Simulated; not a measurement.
Consider ReS2 (1T sheet).

The cell holds 3 atoms: 1 Re and 2 S. Cell: a = 3.103 Å, b = 3.103 Å, c = 29.617 Å, α = 90.0°, β = 90.0°, γ = 120.0°. Vacuum lies along c.

```
Re S
1.0
     0.00000    2.19441    2.19441
     2.19441   -2.19441    0.00000
    17.09949   17.09949  -17.09949
Re S
1 2
Direct
  0.00000 0.00000 0.31922
  0.33333 0.66667 0.37425
  0.66667 0.33333 0.26419
```

The structure was relaxed with PBE. The structure was generated from a model, not taken from a measurement. The runs that relaxed it are not among those shown. The program's search for lower electronic states was switched off, so nothing shows that the state found is the lowest. Spin-orbit coupling is left out unless a run names it. PAW set soft_2, made with PBE.

A constrained-RPA run (non-magnetic PBE; Re d + anion p, bands v8 to c3, 6×6×1 mesh, medium accuracy) builds 11 functions on bands 12 eV wide, with 15.0 electrons in the window. The bare on-site interaction is 13.1 eV and the bare J 0.49 eV.

What U and J survive the screening?

On the Re d shell, U = 6.12 eV (47 % of the bare value), U′ = 5.34 eV, J = 0.37 eV.

The parent state is non-magnetic and the interaction static (zero frequency); U depends on the window and the orbitals, so it belongs to this model alone. Spin-orbit coupling, which is strong for atoms this heavy, is left out. A window that holds the anion p bands defines a model with explicit ligands; its U belongs to that model and is not the U of DFT+U.

The run (SCF and constrained RPA, PBE, ReS2, 3 atoms, k-mesh 12×12×1, cutoff 420 eV, screening k-mesh 6×6×1) took 2.1 min on 8 threads of Arm Neoverse V2, shared host.

[Paths, hosts, dates, memory and timing lines, banners, echoed tables and standing remarks are left out of the program output.]

[Logs are printed without paths, hosts, clocks, repeated set-up lines and the standing remarks that a program may print on its own settings, such as how far it seeks lower states.]

[Runs of the session that timed out or met a known fault of the program may be left out.]

[Hosts, paths, dates, database ids (printed as entryN), source tags and the programs' standing remarks are cut or masked in the printed files.]
